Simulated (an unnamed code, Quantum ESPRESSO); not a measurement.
# The work function of Ba(100), 5 layers, one monolayer of H on top sites, level by level, part 4 of 7

How much energy does it take to lift an electron out of Ba(100), 5 layers, one monolayer of H on top sites, and how far do the settings matter?

Quantum ESPRESSO 7.5; plane-wave DFT, PBE, GBRV ultrasoft pseudopotentials; geometry and cross-check by the unnamed code with PAW datasets.

So far. Step 8 (Self-consistent run: open boundaries by the effective …): The upper level is 5.702 eV against 5.696 eV from the periodic run.

## 9. Ground state: PBE, SSSP efficiency

Next, another level on the same atoms.

Level of this step: plane-wave DFT, PBE, SSSP efficiency pseudopotentials (Quantum ESPRESSO 7.5).

The input, sssp-pbe.in:

```
&control
  prefix = 'sssp-pbe'
  outdir = './out'
  pseudo_dir = './pseudo'
  calculation = 'scf'
  tprnfor = .true.
/
&system
  ibrav = 0
  nat = 6
  ntyp = 2
  ecutwfc = 45
  ecutrho = 360
  occupations = 'smearing'
  smearing = 'mv'
  degauss = 0.02
  assume_isolated = 'esm'
  esm_bc = 'bc1'
/
&electrons
  conv_thr = 1e-07
  mixing_beta = 0.4
  electron_maxstep = 120
  mixing_mode = 'local-TF'
/
ATOMIC_SPECIES
  Ba  137.3270  Ba.pbe-spn-kjpaw_psl.1.0.0.UPF
  H   1.0080  H.pbe-rrkjus_psl.1.0.0.UPF
CELL_PARAMETERS angstrom
  5.02000000000000 0.00000000000000 0.00000000000000
  0.00000000000000 5.02000000000000 0.00000000000000
  0.00000000000000 0.00000000000000 29.04000000000000
ATOMIC_POSITIONS crystal
  Ba  0.000000000000 0.000000000000 -0.222908842813
  Ba  0.500000000000 0.500000000000 -0.136476335913
  Ba  0.000000000000 0.000000000000 -0.050043829013
  Ba  0.500000000000 0.500000000000 0.038737499035
  Ba  -0.000000000000 0.000000000000 0.146790980889
  H   -0.000000000000 0.000000000000 0.222908842813
K_POINTS automatic
  6 6 1 0 0 0
```

Launch:

```console
> OMP_NUM_THREADS=1 mpirun -n 4 pw.x -nk 2 -in sssp-pbe.in > sssp-pbe.out
```

Output:

```text
[banner, memory and clock lines left out]
Program PWSCF v.7.5 starts

          URL

     file Ba.pbe-spn-kjpaw_psl.1.0.0.UPF: wavefunction(s)  5S 6S renormalized
     Message from routine setup:
     using ibrav=0 with symmetry is DISCOURAGED, use correct ibrav instead

     bravais-lattice index     =            0
     lattice parameter (alat)  =       9.4864  a.u.
     unit-cell volume          =    4938.5636 (a.u.)^3
     number of atoms/cell      =            6
     number of atomic types    =            2
     number of electrons       =        51.00
     number of Kohn-Sham states=           31
     kinetic-energy cutoff     =      45.0000  Ry
     charge density cutoff     =     360.0000  Ry
     scf convergence threshold =      1.0E-07
     mixing beta               =       0.4000
     number of iterations used =            8  local-TF  mixing
     Exchange-correlation= PBE
                           (   1   4   3   4   0   0   0)

     Effective Screening Medium Method
     Boundary Conditions: Vacuum-Slab-Vacuum
     total charge in unit cell        =   0.0000
     grid points for fit at edges     =        4

     celldm(1)=   9.486425  celldm(2)=   0.000000  celldm(3)=   0.000000
     celldm(4)=   0.000000  celldm(5)=   0.000000  celldm(6)=   0.000000

     crystal axes: (cart. coord. in units of alat)
               a(1) = (   1.000000   0.000000   0.000000 )
               a(2) = (   0.000000   1.000000   0.000000 )
               a(3) = (   0.000000   0.000000   5.784861 )

     reciprocal axes: (cart. coord. in units 2 pi/alat)
               b(1) = (  1.000000  0.000000  0.000000 )
               b(2) = (  0.000000  1.000000  0.000000 )
               b(3) = (  0.000000  0.000000  0.172865 )

     PseudoPot. # 1 for Ba read from file:
     ./pseudo/Ba.pbe-spn-kjpaw_psl.1.0.0.UPF
     Pseudo is Projector augmented-wave + core cor, Zval = 10.0
     Generated using "atomic" code by A. Dal Corso  v.5.1
     Shape of augmentation charge: PSQ
     Using radial grid of 1251 points,  7 beta functions with:
                l(1) =   0
                l(2) =   0
                l(3) =   0
                l(4) =   1
                l(5) =   1
                l(6) =   2
                l(7) =   2
     Q(r) pseudized with 0 coefficients

     PseudoPot. # 2 for H  read from file:
     ./pseudo/H.pbe-rrkjus_psl.1.0.0.UPF
     Pseudo is Ultrasoft, Zval =  1.0
     Generated using "atomic" code by A. Dal Corso  v.5.1
     Using radial grid of  929 points,  2 beta functions with:
                l(1) =   0
                l(2) =   0
     Q(r) pseudized with 0 coefficients

     atomic species   valence    mass     pseudopotential
     Ba               10.00   137.32700     Ba( 1.00)
     H                 1.00     1.00800     H ( 1.00)

      8 Sym. Ops. (no inversion) found

   Cartesian axes

[...]
total energy              =   -2181.93460398 Ry
     estimated scf accuracy    <       0.00000112 Ry

     iteration #112     ecut=    45.00 Ry     beta= 0.40
     Davidson diagonalization with overlap
     ethr =  6.51E-10,  avg # of iterations =  7.4

     negative rho (up, down):  3.534E-05 0.000E+00

     total energy              =   -2181.93460477 Ry
     estimated scf accuracy    <       0.00000224 Ry

     iteration #113     ecut=    45.00 Ry     beta= 0.40
     Davidson diagonalization with overlap
     ethr =  6.51E-10,  avg # of iterations =  5.8

     negative rho (up, down):  3.933E-05 0.000E+00

     total energy              =   -2181.93460408 Ry
     estimated scf accuracy    <       0.00000330 Ry

     iteration #114     ecut=    45.00 Ry     beta= 0.40
     Davidson diagonalization with overlap
     ethr =  6.51E-10,  avg # of iterations =  7.0

     negative rho (up, down):  4.228E-05 0.000E+00

     total energy              =   -2181.93460371 Ry
     estimated scf accuracy    <       0.00000136 Ry

     iteration #115     ecut=    45.00 Ry     beta= 0.40
     Davidson diagonalization with overlap
     ethr =  6.51E-10,  avg # of iterations =  2.0

     negative rho (up, down):  4.419E-05 0.000E+00

     total energy              =   -2181.93460282 Ry
     estimated scf accuracy    <       0.00000136 Ry

     iteration #116     ecut=    45.00 Ry     beta= 0.40
     Davidson diagonalization with overlap
     ethr =  6.51E-10,  avg # of iterations =  2.2

     negative rho (up, down):  3.917E-05 0.000E+00

     total energy              =   -2181.93460370 Ry
     estimated scf accuracy    <       0.00000112 Ry

     iteration #117     ecut=    45.00 Ry     beta= 0.40
     Davidson diagonalization with overlap
     ethr =  6.51E-10,  avg # of iterations =  1.6

     negative rho (up, down):  4.347E-05 0.000E+00

     total energy              =   -2181.93460285 Ry
     estimated scf accuracy    <       0.00000120 Ry

     iteration #118     ecut=    45.00 Ry     beta= 0.40
     Davidson diagonalization with overlap
     ethr =  6.51E-10,  avg # of iterations =  1.0

     negative rho (up, down):  4.092E-05 0.000E+00

     total energy              =   -2181.93460327 Ry
     estimated scf accuracy    <       0.00000105 Ry

     iteration #119     ecut=    45.00 Ry     beta= 0.40
     Davidson diagonalization with overlap
     ethr =  6.51E-10,  avg # of iterations =  1.0

     negative rho (up, down):  4.684E-05 0.000E+00

     total energy              =   -2181.93460304 Ry
     estimated scf accuracy    <       0.00000102 Ry

     iteration #120     ecut=    45.00 Ry     beta= 0.40
     Davidson diagonalization with overlap
     ethr =  6.51E-10,  avg # of iterations =  5.4

     negative rho (up, down):  5.450E-05 0.000E+00

     total energy              =   -2181.93460226 Ry
     estimated scf accuracy    <       0.00000321 Ry

     End of self-consistent calculation

     convergence NOT achieved after 120 iterations: stopping

     XML data file, charge density

Note: The following floating-point exceptions are signalling: IEEE_DIVIDE_BY_ZERO IEEE_UNDERFLOW_FLAG
Note: The following floating-point exceptions are signalling: IEEE_DIVIDE_BY_ZERO IEEE_UNDERFLOW_FLAG
Note: The following floating-point exceptions are signalling: IEEE_DIVIDE_BY_ZERO IEEE_UNDERFLOW_FLAG
Note: The following floating-point exceptions are signalling: IEEE_DIVIDE_BY_ZERO IEEE_UNDERFLOW_FLAG
```

The run ended without convergence. The estimated SCF accuracy went from 0.635 Ry in the first cycle kept to 3.3e-07 Ry at best and 3.21e-06 Ry in the last.

More iterations help only where the error still falls; otherwise the mixing, the start or the set-up has to change.

## 10. Ground state: LDA, PseudoDojo norm-conserving

Level of this step: plane-wave DFT, LDA, PseudoDojo norm-conserving pseudopotentials (Quantum ESPRESSO 7.5).

dojo-lda.in is the input of step 9 with these lines changed:

```diff
@@ -1,3 +1,3 @@
 &control
-  prefix = 'sssp-pbe'
+  prefix = 'dojo-lda'
   outdir = './out'
@@ -11,4 +11,4 @@
   ntyp = 2
-  ecutwfc = 45
-  ecutrho = 360
+  ecutwfc = 64
+  ecutrho = 256
   occupations = 'smearing'
@@ -26,4 +26,4 @@
 ATOMIC_SPECIES
-  Ba  137.3270  Ba.pbe-spn-kjpaw_psl.1.0.0.UPF
-  H   1.0080  H.pbe-rrkjus_psl.1.0.0.UPF
+  Ba  137.3270  Ba.dojo-sr-lda-0.4.1-standard.upf
+  H   1.0080  H.dojo-sr-lda-0.4.1-standard.upf
 CELL_PARAMETERS angstrom
```

Launch:

```console
> OMP_NUM_THREADS=1 mpirun -n 4 pw.x -nk 2 -in dojo-lda.in > dojo-lda.out
```

Output:

```text
[banner, memory and clock lines left out]
Program PWSCF v.7.5 starts
[citation notice left out]

[...]
Message from routine setup:
[...]
bravais-lattice index     =            0
     lattice parameter (alat)  =       9.4864  a.u.
     unit-cell volume          =    4938.5636 (a.u.)^3
     number of atoms/cell      =            6
     number of atomic types    =            2
     number of electrons       =        51.00
     number of Kohn-Sham states=           31
     kinetic-energy cutoff     =      64.0000  Ry
     charge density cutoff     =     256.0000  Ry
     scf convergence threshold =      1.0E-07
     mixing beta               =       0.4000
     number of iterations used =            8  local-TF  mixing
     Exchange-correlation= SLA  PW   NOGX NOGC
                           (   1   4   0   0   0   0   0)

     Effective Screening Medium Method
     Boundary Conditions: Vacuum-Slab-Vacuum
     total charge in unit cell        =   0.0000
     grid points for fit at edges     =        4

[...]
PseudoPot. # 1 for Ba read from file:
     ./pseudo/Ba.dojo-sr-lda-0.4.1-standard.upf
     Pseudo is Norm-conserving + core correction, Zval = 10.0
     Generated using ONCVPSP code by D. R. Hamann
     Using radial grid of 1912 points,  6 beta functions with:
                l(1) =   0
                l(2) =   0
                l(3) =   1
                l(4) =   1
                l(5) =   2
                l(6) =   2

     PseudoPot. # 2 for H  read from file:
     ./pseudo/H.dojo-sr-lda-0.4.1-standard.upf
     Pseudo is Norm-conserving, Zval =  1.0
     Generated using ONCVPSP code by D. R. Hamann
     Using radial grid of 1180 points,  3 beta functions with:
                l(1) =   0
                l(2) =   0
                l(3) =   1

     atomic species   valence    mass     pseudopotential
     Ba               10.00   137.32700     Ba( 1.00)
     H                 1.00     1.00800     H ( 1.00)

      8 Sym. Ops. (no inversion) found

[...]
number of k points=    10  Marzari-Vanderbilt smearing, width (Ry)=  0.0200
[...]
Dense  grid:   341483 G-vectors     FFT dimensions: (  50,  50, 288)

     Initial potential from superposition of free atoms

     starting charge      50.9292, renormalised to      51.0000

     negative rho (up, down):  7.892E-05 0.000E+00
     Starting wfcs are   26 randomized atomic wfcs +    5 random wfcs

     Self-consistent Calculation

     iteration #  1     ecut=    64.00 Ry     beta= 0.40
     Davidson diagonalization with overlap
     ethr =  1.00E-02,  avg # of iterations = 11.5

     negative rho (up, down):  1.223E-03 0.000E+00

     total energy              =    -282.28913190 Ry
     estimated scf accuracy    <       0.65299923 Ry

     iteration #  2     ecut=    64.00 Ry     beta= 0.40
[...]
negative rho (up, down):  4.953E-03 0.000E+00

[...]
total energy              =    -282.55360180 Ry
     estimated scf accuracy    <       0.28001107 Ry

     iteration #  3     ecut=    64.00 Ry     beta= 0.40
[...]
c_bands:  3 eigenvalues not converged
     c_bands:  1 eigenvalues not converged
[...]
negative rho (up, down):  1.266E-02 0.000E+00

[...]
total energy              =    -282.56323657 Ry
     estimated scf accuracy    <       0.11390712 Ry

     iteration #  4     ecut=    64.00 Ry     beta= 0.40
[...]
c_bands:  4 eigenvalues not converged
     c_bands:  2 eigenvalues not converged
[...]
negative rho (up, down):  1.184E-02 0.000E+00

[...]
total energy              =    -282.64332091 Ry
     estimated scf accuracy    <       0.47847496 Ry

     iteration #  5     ecut=    64.00 Ry     beta= 0.40
[...]
c_bands:  3 eigenvalues not converged
[...]
negative rho (up, down):  9.201E-03 0.000E+00

[...]
total energy              =    -282.63436345 Ry
     estimated scf accuracy    <       0.36789429 Ry

     iteration #  6     ecut=    64.00 Ry     beta= 0.40
[...]
negative rho (up, down):  7.931E-03 0.000E+00

[...]
total energy              =    -282.63301847 Ry
     estimated scf accuracy    <       0.08073368 Ry

[...]
iteration # 43     ecut=    64.00 Ry     beta= 0.40
[...]
negative rho (up, down):  6.335E-06 0.000E+00

[...]
total energy              =    -282.65343058 Ry
     estimated scf accuracy    <       0.00000014 Ry

     iteration # 44     ecut=    64.00 Ry     beta= 0.40
[...]
c_bands:  1 eigenvalues not converged
     c_bands:  1 eigenvalues not converged
     c_bands:  2 eigenvalues not converged
[...]
negative rho (up, down):  8.335E-07 0.000E+00

[...]
total energy              =    -282.65343177 Ry
     estimated scf accuracy    <       0.00000019 Ry

     iteration # 45     ecut=    64.00 Ry     beta= 0.40
[...]
c_bands:  1 eigenvalues not converged
[...]
total energy              =    -282.65343398 Ry
     estimated scf accuracy    <       0.00000022 Ry

     iteration # 46     ecut=    64.00 Ry     beta= 0.40
[...]
End of self-consistent calculation

          k = 0.0000 0.0000 0.0000 ( 42619 PWs)   bands (ev):

   -33.7308 -33.3831 -33.1179 -33.0283 -33.0241 -18.8555 -18.7527 -18.7527
   -18.4949 -18.4586 -18.4586 -18.2788 -18.2071 -18.2071 -18.1816 -18.1816
   -18.1070 -18.0307 -18.0307 -17.9795  -6.7262  -6.1527  -5.3989  -4.8462
    -4.5900  -4.5370  -4.5252  -4.0677  -3.4347  -3.3745  -2.6964

          k = 0.0000 0.1667 0.0000 ( 42600 PWs)   bands (ev):

   -33.7300 -33.3821 -33.1166 -33.0277 -33.0244 -18.8559 -18.7744 -18.7490
   -18.4991 -18.4861 -18.4516 -18.2736 -18.2341 -18.2008 -18.2001 -18.1812
   -18.0885 -18.0448 -18.0407 -17.9776  -6.4876  -5.9648  -5.2907  -4.7993
    -4.4958  -4.4007  -4.3508  -3.9774  -3.4864  -3.3534  -2.8604

[...]
the Fermi energy is    -4.1509 ev

!    total energy              =    -282.65343228 Ry
     estimated scf accuracy    <       0.00000002 Ry
     smearing contrib. (-TS)   =      -0.00287797 Ry
     internal energy E=F+TS    =    -282.65055431 Ry

     The total energy is F=E-TS. E is the sum of the following terms:
     one-electron contribution =    3022.91194366 Ry
     hartree contribution      =   -1519.93607875 Ry
     xc contribution           =     -66.40079167 Ry
     ewald contribution        =   -1719.22562755 Ry

     convergence has been achieved in  46 iterations

     Forces acting on atoms (cartesian axes, Ry/au):

     atom    1 type  1   force =     0.00000000    0.00000000    0.00459215
     atom    2 type  1   force =     0.00000000    0.00000000    0.00646613
     atom    3 type  1   force =     0.00000000    0.00000000   -0.00400663
     atom    4 type  1   force =     0.00000000    0.00000000   -0.00139456
     atom    5 type  1   force =     0.00000000    0.00000000   -0.00624238
     atom    6 type  2   force =     0.00000000    0.00000000    0.00078585

     Total force =     0.010976     Total SCF correction =     0.000299

[...]
```

Read from the output:

- free energy: -3845.6959 eV
- Fermi energy: -4.151 eV
- vacuum line at the lower end of the cell, over the Fermi level: 2.525 eV
- vacuum line at the upper end of the cell, over the Fermi level: 5.777 eV

The potential energy, planar mean oscillates, so the rows of the table below give means over windows of 2.52 Å about each position, cut where the curve ends. Its maxima inside the range that stand out by 2 % of the span (Å: eV): -5.1: -0.425, -2.7: -0.326, -0.2: -0.241, 2.7: 1.11. Its minima: -6.5: -8.95, -3.9: -8.43, -1.4: -8.53, 1.1: -8.80, 4.2: -9.01.

Electrostatic potential energy of an electron; zero at the Fermi level. Table of potential energy, planar mean by z; means over each step:

| z (Å) | potential energy, planar mean (eV) |
| --- | --- |
| -13.26 | 2.52 |
| -10.74 | 2.50 |
| -8.22 | 0.830 |
| -5.70 | -4.17 |
| -3.18 | -3.92 |
| -0.66 | -3.85 |
| 1.86 | -3.11 |
| 4.38 | -3.69 |
| 6.90 | 4.68 |
| 9.42 | 5.77 |
| 11.94 | 5.78 |

The upper face goes from 5.702 eV (PBE, GBRV) to 5.777 eV, a change of +0.075 eV.

(Part 4 of 7 ends here.)

[Logs are printed without paths, hosts, clocks, repeated set-up lines and the standing remarks that a program may print on its own settings, such as how far it seeks lower states.]

[Hosts, paths, dates, database ids (printed as entryN), source tags and the programs' standing remarks are cut or masked in the printed files.]

[Maps of the electrostatic potential energy from the unnamed code leave out the sawtooth potential of an applied field or a dipole correction, so their vacuum need not be flat; planar profiles and work functions include it.]
